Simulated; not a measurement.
# Simulated STM of 1T-SbTeI, 3 layers, AA

Wanted: filled- and empty-state images of 1T-SbTeI, 3 layers, AA.

Calculated with an electronic-structure code; plane-wave DFT, LDA, built-in PAW, in the first sound run; inputs show where later runs differ.

Most raw output is cut from this account.

## 1. Starting point

The cell holds 9 atoms: 3 I, 3 Sb and 3 Te. Its edges and angles: a = 4.277 Å, b = 4.277 Å, c = 62.982 Å, α = 90.0°, β = 90.0°, γ = 120.0°. Vacuum lies along c.

## 2. Relaxation

The starting cell is a guess, so the in-plane lattice and the atoms are relaxed first, with the slab cut off from its images along the normal.

File input.yaml:

```yaml
crystal:
  lattice:
    - [4.27725, 0.0, 0.0]
    - [-2.138625, 3.7042071583, 0.0]
    - [0.0, 0.0, 62.9822916694]
  atoms:
    - { symbol: I, position: [0.6666666667, 0.3333333333, 0.3731207515] }
    - { symbol: Sb, position: [0.0, 0.0, 0.399034619] }
    - { symbol: Te, position: [0.3333333333, 0.6666666667, 0.4227764639] }
    - { symbol: I, position: [0.6666666667, 0.3333333333, 0.4751721438] }
    - { symbol: Sb, position: [0.0, 0.0, 0.5010860113] }
    - { symbol: Te, position: [0.3333333333, 0.6666666667, 0.5248278562] }
    - { symbol: I, position: [0.6666666667, 0.3333333333, 0.5772235361] }
    - { symbol: Sb, position: [0.0, 0.0, 0.6031374036] }
    - { symbol: Te, position: [0.3333333333, 0.6666666667, 0.6268792485] }
  periodic: [true, true, false]
kpoints:
  mp_grid: { grid: [8, 8, 1] }
hamiltonian:
  xc: lda
scf:
  occupations: { method: fermi_dirac, width: 0.05 }
  convergence: { dr2_threshold: 1.0e-09 }
relax:
  f_tol: 0.015
  max_steps: 90
  cell: {}
output:
  write_potential: true
  write_density: true
  volumetric_format: npy
```

Started as:

```bash
> dft run input.yaml --threads 4 --pin off --max-ram 12288MiB --backend cpu --events-out ev --progress --plain --runs-dir out
```

It took 3.5 min on 4 threads of Arm Neoverse V2, shared host; peak memory 2.2 GiB; 14 min of CPU time.

Relaxation path:

```
step  energy less that of the first step (eV)  largest force component (eV/Å)  volume (Å³)
   1                                   0.0000                          1.7057       997.88
   2                                  -0.9507                          0.4253      1009.15
   3                                  -1.0642                          0.1699       980.26
   4                                  -1.0799                          0.0293       965.54
   5                                  -1.0806                          0.0105       963.94
  6*                                  -1.0783                          0.0105       963.94
```

Relaxation steps marked * repeat the geometry before them on a plane-wave basis chosen anew for their cell, so energy and pressure can jump there.

The run keeps the 6 symmetry operations that it works with, so distortions that break them were not tested.

```
cell as run  before  after  change
      a (Å)   4.277  4.204  -1.7 %
      b (Å)   4.277  4.204  -1.7 %
```

The atoms that moved most (Å, along periodic axes as changes of fractional coordinates times the final cell, across vacuum about the mean position):

```
atom     dx     dy      dz  length
  I1  0.000  0.000  -0.518   0.518
 Te9  0.000  0.000   0.450   0.450
  I4  0.000  0.000  -0.317   0.317
 Sb8  0.000  0.000   0.285   0.285
 Te6  0.000  0.000   0.249   0.249
 Sb2  0.000  0.000  -0.150   0.150
  I7  0.000  0.000  -0.101   0.101
 Sb5  0.000  0.000   0.072   0.072
```

Numbers from this step:

* energy at zero smearing: -61558.4349 eV

The lattice constant a goes from 4.277 to 4.204 Å.

## 3. Band densities for the images

This step: plane-wave DFT, LDA, built-in PAW; Tersoff-Hamann images.

In the Tersoff-Hamann model the current follows the density of the states between the Fermi level and the bias, at the tip's place. That density is a faint tail, so the mesh is dense, empty bands are added and converged tightly, and narrow windows give the spectrum.

The cell differs from the one that the last finished run ended in (c 62.982 → 33.950 Å).

File input.yaml:

```yaml
crystal:
  lattice:
    - [4.2038843835, 0.0, 0.0]
    - [-2.1019421918, 3.6406706707, 0.0]
    - [0.0, 0.0, 33.9498600555]
  atoms:
    - { symbol: I, position: [0.6666666667, 0.3333333333, 0.2503692206] }
    - { symbol: Sb, position: [0.0, 0.0, 0.3092682165] }
    - { symbol: Te, position: [0.3333333333, 0.6666666667, 0.3586460889] }
    - { symbol: I, position: [0.6666666667, 0.3333333333, 0.4455932119] }
    - { symbol: Sb, position: [0.0, 0.0, 0.5051411595] }
    - { symbol: Te, position: [0.3333333333, 0.6666666667, 0.5543814605] }
    - { symbol: I, position: [0.6666666667, 0.3333333333, 0.6412958593] }
    - { symbol: Sb, position: [0.0, 0.0, 0.7007223162] }
    - { symbol: Te, position: [0.3333333333, 0.6666666667, 0.7496307794] }
kpoints:
  mp_grid: { grid: [18, 18, 1] }
hamiltonian:
  xc: lda
scf:
  occupations: { method: fermi_dirac, width: 0.05 }
  convergence: { dr2_threshold: 1.0e-09 }
  n_extra_bands: 16
efield:
  axis: 3
  dipole_correction: true
  ramp_position: 0.97
  ramp_width: 0.06
output:
  band_densities:
    - { e_range: [-0.8, 0] }
    - { e_range: [-2.0, 0] }
    - { e_range: [-3.0, 0] }
    - { e_range: [0, 0.8] }
    - { e_range: [0, 2.0] }
    - { e_range: [0, 3.0] }
    - { e_range: [-3.0, -2.8] }
    - { e_range: [-2.8, -2.6] }
    - { e_range: [-2.6, -2.4] }
    - { e_range: [-2.4, -2.2] }
    - { e_range: [-2.2, -2.0] }
    - { e_range: [-2.0, -1.8] }
    - { e_range: [-1.8, -1.6] }
    - { e_range: [-1.6, -1.4] }
    - { e_range: [-1.4, -1.2] }
    - { e_range: [-1.2, -1.0] }
    - { e_range: [-1.0, -0.8] }
    - { e_range: [-0.8, -0.6] }
    - { e_range: [-0.6, -0.4] }
    - { e_range: [-0.4, -0.2] }
    - { e_range: [-0.2, 0.0] }
    - { e_range: [0.0, 0.2] }
    - { e_range: [0.2, 0.4] }
    - { e_range: [0.4, 0.6] }
    - { e_range: [0.6, 0.8] }
    - { e_range: [0.8, 1.0] }
    - { e_range: [1.0, 1.2] }
    - { e_range: [1.2, 1.4] }
    - { e_range: [1.4, 1.6] }
    - { e_range: [1.6, 1.8] }
    - { e_range: [1.8, 2.0] }
    - { e_range: [2.0, 2.2] }
    - { e_range: [2.2, 2.4] }
    - { e_range: [2.4, 2.6] }
    - { e_range: [2.6, 2.8] }
    - { e_range: [2.8, 3.0] }
  band_residual_tolerance: 0.0001
  dos: { projected: true, e_range: [-5, 4] }
  write_potential: true
  write_density: true
  volumetric_format: npy
```

Elapsed: 2.7 min, on 4 threads; peak memory 2.4 GiB; 11 min of CPU time.

Numbers from this step:

| Item | Value |
| --- | --- |
| energy at zero smearing | -61558.4326 eV |
| dipole along the normal | 0.1028 e·Å |
| decay constant at -0.8 V | 1.099 Å⁻¹ |
| decay constant at -2 V | 1.270 Å⁻¹ |
| decay constant at -3 V | 1.335 Å⁻¹ |
| decay constant at +0.8 V | 0.9964 Å⁻¹ |
| decay constant at +2 V | 1.025 Å⁻¹ |
| decay constant at +3 V | 0.9903 Å⁻¹ |
| step between the vacuum levels | -1.216 eV |

Tip height over the top atom over a1 and a2. Constant current at the density 9.182e-05 e/Å^3, sample bias +0.8 V.

Ten even steps from '_' (3.38 Å) to '@' (3.59 Å), each cell a mean:
```
______..::::--==++++****############****++====--::....______
____..::::--==++****######%%%%%%####****++====--::....______
....::----==++****##%%%%%%%%%%%%%%####**++====--::......__..
::::--==++++**####%%%%@@@@@@@@%%%%####**++====--::::........
----==++****##%%%%@@@@@@@@@@@@%%%%####**++====--::::::::::::
====++**####%%%%@@@@@@@@@@@@@@%%%%####**++====------::------
++++**####%%%%@@@@@@@@@@@@@@@@%%%%##****++++====--------====
++**####%%%%@@@@@@@@@@@@@@@@@@%%%%##****++++==============++
**####%%%%@@@@@@@@@@@@@@@@@@%%%%####****++++==========++++**
######%%%%@@@@@@@@@@@@@@%%%%%%####****++++++++==++++++++****
######%%%%%%%%%%@@%%%%%%%%%%####******++++++++++++++++******
########%%%%%%%%%%%%##########******++++++++++++++++++******
****####################**********++++++++++++++++++++******
****************************++++++++++++++++++++++++++++****
++++++++++++++++++++++++++++++++++++++++++++++++++++++++++++
==========================++++++++++++++++++++++++++++======
--------------------========++++++++++++++++++++========----
::::::::::::::::------======++++++++++++++++++======------::
............::::::----====++++++++++++++++++======----::::..
________......::----====++++++********++++++====--::::......
________....::::--====++++**************++++==----::....____
________....::--====++******######******++++==--::::..______
```
Columns: a1 from 0 to 0.967; rows upwards: a2 from 0 to 0.967.

Tip height over the top atom over a1 and a2. Constant current at the density 5.498e-04 e/Å^3, sample bias +3 V.

Values in Å, 12 rows by 16 columns, each cell a mean:
```
3.49 3.50 3.51 3.51 3.52 3.53 3.54 3.54 3.54 3.53 3.53 3.52 3.51 3.50 3.49 3.49
3.50 3.51 3.53 3.54 3.56 3.57 3.57 3.57 3.57 3.56 3.55 3.53 3.51 3.50 3.49 3.49
3.50 3.53 3.55 3.57 3.58 3.59 3.60 3.59 3.58 3.57 3.55 3.52 3.50 3.48 3.48 3.48
3.51 3.54 3.56 3.58 3.60 3.61 3.60 3.59 3.58 3.55 3.52 3.50 3.47 3.46 3.46 3.48
3.51 3.54 3.57 3.59 3.60 3.60 3.59 3.58 3.55 3.52 3.48 3.45 3.43 3.43 3.45 3.48
3.51 3.55 3.57 3.59 3.59 3.59 3.57 3.54 3.51 3.47 3.43 3.41 3.40 3.41 3.44 3.47
3.51 3.54 3.56 3.57 3.57 3.55 3.53 3.50 3.46 3.42 3.38 3.37 3.37 3.39 3.43 3.47
3.51 3.53 3.55 3.55 3.54 3.52 3.49 3.45 3.41 3.37 3.35 3.35 3.36 3.40 3.44 3.48
3.50 3.52 3.52 3.52 3.50 3.48 3.45 3.41 3.38 3.36 3.35 3.36 3.38 3.41 3.45 3.48
3.50 3.50 3.50 3.49 3.48 3.46 3.43 3.41 3.39 3.38 3.39 3.40 3.42 3.44 3.46 3.48
3.49 3.49 3.49 3.48 3.47 3.46 3.45 3.44 3.44 3.44 3.44 3.45 3.46 3.47 3.48 3.49
3.49 3.49 3.49 3.49 3.49 3.49 3.49 3.49 3.49 3.49 3.49 3.49 3.49 3.49 3.49 3.49
```
Columns: a1 from 0 to 0.967; rows upwards: a2 from 0 to 0.967.

Tip height over the top atom over a1 and a2. Constant current at the density 8.636e-07 e/Å^3, sample bias -0.8 V.

Ten even steps from '0' (3.39 Å) to '9' (3.63 Å), each cell a mean:
```
000112334556666666554432211000
001223445667777776655433211000
112234566778888877665433211000
123455677888998887765433211111
234556788999999887765432211111
345667889999999887665432211122
455678899999999887654332111223
456788999999998876654322112233
567788999999988766543221122234
567788999999887665432211122344
567788888888776654322111122345
566778888777665443221111122345
566677777766554332211111122344
555666666555443221111111122334
444555554443322211110111122333
334444433332221111111111122233
223333222222211111111111122222
122222111111111222222111111111
111111111112222222222222111111
000000111222333333333322211100
000001112233444444443332211000
000011223344555555544332211000
```
Columns: a1 from 0 to 0.967; rows upwards: a2 from 0 to 0.967.

Tip height over the top atom over a1 and a2. Constant current at the density 7.224e-05 e/Å^3, sample bias -3 V.

Ten even steps from '0' (3.27 Å) to '9' (3.72 Å), each cell a mean:
```
000122344566667666655443211000
011233456677777777665543211000
112345567778888887765543211000
223456678889998887766543211111
334567788999999888765543211112
345677889999999887765433211123
456778899999999887665432222233
566788999999998877654332222234
567788999999988776543322122344
667888999999887765433221122345
667788899988877654332111123345
667778888877765543221111123345
566777777766654432211111123345
556666666655443321110011123344
455555555544332211000011122334
444444444333222111000111122333
333333333222211111111111122223
222222222222222222222222222222
111111111122222222222222221111
000001112223333333333322211110
000001122334444444444332211100
000011233445555555554433211000
```
Columns: a1 from 0 to 0.967; rows upwards: a2 from 0 to 0.967.

Density over a1 and a2. Constant height 3.5 Å over the top atom, sample bias -3 V.

Values in units of 1e-4 e/Å³, 12 rows by 16 columns, each cell a mean:
```
0.4 0.5 0.6 0.6 0.7 0.8 0.9 1.0 0.9 0.9 0.8 0.7 0.6 0.5 0.5 0.4
0.5 0.6 0.7 0.8 1.0 1.1 1.1 1.1 1.1 1.0 0.9 0.7 0.6 0.5 0.5 0.5
0.6 0.7 0.9 1.0 1.2 1.3 1.3 1.3 1.2 1.0 0.9 0.7 0.6 0.5 0.5 0.5
0.7 0.9 1.0 1.2 1.3 1.4 1.4 1.3 1.1 1.0 0.8 0.7 0.6 0.5 0.5 0.6
0.8 1.0 1.1 1.3 1.3 1.3 1.3 1.2 1.0 0.8 0.7 0.6 0.5 0.5 0.6 0.7
0.8 1.0 1.1 1.2 1.2 1.2 1.1 1.0 0.8 0.7 0.6 0.5 0.5 0.5 0.6 0.7
0.8 0.9 1.0 1.1 1.0 1.0 0.9 0.8 0.7 0.6 0.5 0.5 0.5 0.5 0.6 0.7
0.8 0.8 0.9 0.9 0.8 0.8 0.7 0.6 0.5 0.5 0.5 0.5 0.5 0.5 0.6 0.7
0.6 0.7 0.7 0.7 0.6 0.6 0.6 0.5 0.5 0.5 0.5 0.5 0.5 0.5 0.6 0.6
0.5 0.5 0.5 0.5 0.5 0.5 0.5 0.5 0.5 0.5 0.5 0.5 0.5 0.5 0.5 0.5
0.5 0.5 0.5 0.5 0.5 0.5 0.6 0.6 0.6 0.6 0.6 0.6 0.5 0.5 0.5 0.5
0.4 0.4 0.5 0.5 0.6 0.6 0.7 0.7 0.8 0.7 0.7 0.6 0.6 0.5 0.5 0.4
```
Columns: a1 from 0 to 0.967; rows upwards: a2 from 0 to 0.967.

Local density of states 4 A over the top atom against energy, zero at the Fermi level of the run, which the smearing sets inside the gap; values in e/(Å³ eV):

```
energy (eV)  mean over the cell  over Te (atom 9)  over Sb (atom 8)
      -2.90              5.6e-6            9.1e-6            4.1e-6
      -2.70              6.9e-6            1.2e-5            4.9e-6
      -2.30              8.6e-6            1.4e-5            5.8e-6
      -2.10              3.6e-6            6.4e-6            1.9e-6
      -1.70              6.7e-6            1.3e-5            3.4e-6
      -1.50              8.5e-6            1.3e-5            6.0e-6
      -1.30              8.2e-6            1.4e-5            5.0e-6
      -0.90              2.5e-6            3.5e-6            2.0e-6
      -0.70              8.9e-7            1.1e-6            7.4e-7
      -0.50              1.8e-7            2.1e-7            1.5e-7
      -0.10                   0                 0                 0
       0.10                   0                 0                 0
       0.50              5.7e-5            6.2e-5            5.3e-5
       0.70              1.0e-4            1.2e-4            7.9e-5
       0.90              9.0e-5            9.0e-5            6.2e-5
       1.30              8.3e-5            1.1e-4            8.2e-5
       1.50              1.1e-4            1.6e-4            1.1e-4
       1.70              1.1e-4            1.5e-4            1.3e-4
       2.10              9.3e-5            9.0e-5            1.3e-4
       2.30              1.3e-4            1.6e-4            1.6e-4
       2.70              7.3e-6            8.0e-6            7.6e-6
       2.90              8.3e-5            5.5e-5            9.9e-5
```

States from -3 to 0 eV. The planar mean of the window's density by height over the top atom:

```
height over the top atom (Å)  planar mean of the window's density (e/Å³)
                        1.50                                      0.0134
                        1.75                                     0.00733
                        2.00                                     0.00390
                        2.25                                     0.00204
                        2.50                                     0.00105
                        2.75                                      5.4e-4
                        3.00                                      2.8e-4
                        3.25                                      1.4e-4
                        3.50                                      7.2e-5
                        3.75                                      3.7e-5
                        4.00                                      1.9e-5
                        4.25                                      9.7e-6
                        4.50                                      5.0e-6
                        4.75                                      2.6e-6
                        5.00                                      1.3e-6
                        5.25                                      6.9e-7
                        5.50                                      3.6e-7
                        5.75                                      1.9e-7
                        6.00                                      9.8e-8
                        6.25                                      5.2e-8
                        6.50                                      2.7e-8
                        6.75                                      1.4e-8
                        7.00                                      7.6e-9
```

Projected DOS per atom over height of the atomic layer and energy from the Fermi level. Layers: I Sb Te I Sb Te I Sb Te from below.

Ten even steps from '_' (0.00 states/eV) to '@' (2.02 states/eV), each cell a mean:
```
__________________
__________________
..**==..--..______
::%%++..--::______
::@@++..##++..==::
::%%==::%%++::%%++
..--..::@@==..%%++
________--..::@@==
______________==..
__________________
..__::____________
==::==..__::______
++..++--..==..__::
@@..##++..++--..--
@@..**@@..**++..++
++..--**::++%%..**
++::::++::--##..++
++==--**::==##::##
++==--====----::--
--==--++==--++==--
::----====--++==--
::----------====::
```
Columns: height of the atomic layer (Å) from 8.5 to 25.4 (not evenly spaced); rows upwards: energy from the Fermi level (eV) from -4.97 to 3.92.

Band density in the ca plane at fractional y = 0.000, with atoms of Sb within 0.2 Å of it.

Values in units of 1e-2 Å⁻³, 6 rows by 16 columns, each cell a mean:
```
 0.0  0.0  0.0  0.0  0.1  0.2  2.7  0.7  0.2  0.2  0.1  0.0  0.2  0.7  0.3  0.1
 0.0  0.0  0.0  0.0  0.3  0.6  0.7  0.8  0.5  0.7  0.2  0.1  0.2  0.3  0.2  0.2
 0.0  0.0  0.0  0.1  0.7  1.7  0.5  0.3  1.3  1.4  0.3  0.3  0.4  0.1  0.2  0.5
 0.0  0.0  0.0  0.1  0.7  1.4  0.4  0.3  1.1  1.3  0.3  0.2  0.3  0.1  0.2  0.4
 0.0  0.0  0.0  0.0  0.2  0.4  1.1  1.2  0.4  0.5  0.1  0.1  0.1  0.4  0.3  0.1
 0.0  0.0  0.0  0.0  0.1  0.2  2.9 -0.1  0.3  0.2  0.0  0.0  0.2  0.6  0.1  0.1
```
Columns run along c (16.0 Å, from fractional 0.10 to 0.57 of the cell), rows up along a (4.2 Å). Atoms in or near the plane, at fractional coordinates: Sb at (0.31, 0.00), Sb at (0.51, 0.00).

Band density in the ca plane at fractional y = 0.000, with atoms of Sb within 0.2 Å of it.

Ten even steps from '0' (-0.01 Å⁻³) to '9' (0.12 Å⁻³), each cell a mean:
```
00000000001111112572132111111111111463022111
00000000001111212366433222211111111255432112
00000000011123332234433343321112222223322222
00000000011235664222234555432123443211122344
00000000011247996321134677632224665321123455
00000000011257997421134677642224675321123455
00000000011246875311234566532124554211112345
00000000011134543222333454321112332222222233
00000000001112222245543333211111211234432222
00000000001111112474332111111111111365222111
00000000000111112661132111111111111462012111
```
Columns run along c (16.0 Å, from fractional 0.10 to 0.57 of the cell), rows up along a (4.2 Å). Atoms in or near the plane, at fractional coordinates: Sb at (0.31, 0.00), Sb at (0.51, 0.00).

Band density in the ca plane at fractional y = 0.000, with atoms of Sb within 0.2 Å of it.

Ten steps, logarithmic in the rise over the least value, from '0' (0.00 Å⁻³) to '9' (0.17 Å⁻³), each cell a mean:
```
00000000000000123344468877776554333333457876
00000000000000123455667888777665443455557887
00000000000001235677777788877776654567766777
00000000000001246789887666778887765678887656
00000000000001356899997655688998766789987655
00000000000001356899997655688998766789997645
00000000000001346899987656778888766789987655
00000000000001245778877677778887655677776667
00000000000001234566667888877766544556666788
00000000000000123445568887776555433344457887
00000000000000122334468867766544332333357866
```
Columns run along c (16.0 Å, from fractional 0.04 to 0.52 of the cell), rows up along a (4.2 Å). Atoms in or near the plane, at fractional coordinates: Sb at (0.31, 0.00), Sb at (0.51, 0.00).

Over the biases and setpoints the corrugation runs from 0.21 to 0.50 Å.

(Continued in part 2 of 2.)

[Logs are printed without paths, hosts, clocks, repeated set-up lines and the standing remarks that a program may print on its own settings, such as how far it seeks lower states.]

[Hosts, paths, dates, database ids (printed as entryN), source tags and the programs' standing remarks are cut or masked in the printed files.]
